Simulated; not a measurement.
## 1T-FeI2 monolayer: dipole of the cell against applied field, fitted and tested on a withheld row

System: 1T-FeI2 monolayer, 2 I and 1 Fe in the cell. Cell as run: a = 3.962, b = 3.962, c = 21.261 Å, angles 90.0, 90.0, 120.0°, 3 atoms. From the study “1T-FeI2 monolayer in a perpendicular field”.

Method: plane-wave DFT, PBE-D3(BJ), built-in PAW; response to a field along the normal, atoms held. The program's warnings: dispersion switch in reach and xc potential rough in thin density. There is no gap over 0.03 eV, with or without the field. For an open d or f shell that can be the fault of a semilocal functional without a Hubbard term. Spin-orbit coupling is left out, which matters for the bands of elements this heavy.

Computed values, one withheld:

| applied field (V/Å) | dipole of the cell (e·Å) |
| --- | --- |
| -0.05 | -0.0205 |
| 0 | 0.0000 |
| 0.05 | ? |
| 0.1 | 0.0410 |
| 0.2 | 0.0821 |
| 0.3 | 0.1231 |

Choose a law, fit it, and give the withheld dipole of the cell (applied field = 0.05 V/Å).

**Law.** In a weak field the induced dipole is proportional to the field, so the points should lie on a straight line whose intercept is the permanent dipole. In symbols, p = c0 + c1 F, with dipole of the cell in e·Å.

**Fit.** Least squares on 5 rows: the means are 0.11 for F and 0.04514 for the value; the sums about the means are Sxx = 0.082 and Sxy = 0.033648. So c1 = Sxy/Sxx = 0.410341 and c0 = 0.04514 − c1 × 0.11 = 2.4390e-6.

| applied field (V/Å) | computed | fit | computed − fit |
| --- | --- | --- | --- |
| -0.05 | -0.0205 | -0.02051 | 0.00001 |
| 0 | 0.0000 | 0.00000 | 0.00000 |
| 0.1 | 0.0410 | 0.04104 | -0.00004 |
| 0.2 | 0.0821 | 0.08207 | 0.00003 |
| 0.3 | 0.1231 | 0.12310 | 0.00000 |

The slope, 0.41 e Å²/V, is the response of the cell; times 14.40 eV Å it is a polarisability volume α of 5.91 Å³. Over the cell's area of 13.59 Å², 4πα/A = 5.46 Å, which in a slab model is d (1 − 1/ε).

**Prediction.** At applied field = 0.05 V/Å the law predicts 0.02052 e·Å. The computed value is 0.0205 e·Å, within one unit of its last digit of the prediction. The row lies between fitted rows, so this is an interpolation. The miss is of the size of the rounding of the printed values.

Measured cost of this study's runs, whether or not they are used above (PBE-D3(BJ), spin-polarised, FeI2, 3 atoms, k-mesh 18×18×1, cutoff 420 eV), all on 4 threads of AMD EPYC 9R45 (Zen 5), shared host:

| run | runs | wall time |
| --- | --- | --- |
| SCF, bands and DOS | 2 | 17 to 18 s each |
| SCF and bands | 4 | 13 to 14 s each |

[Hosts, paths, dates, database ids (printed as entryN), source tags and the programs' standing remarks are cut or masked in the printed files.]

[Maps of the electrostatic potential energy from the program leave out the sawtooth potential of an applied field or a dipole correction, so their vacuum need not be flat; planar profiles and work functions include it.]
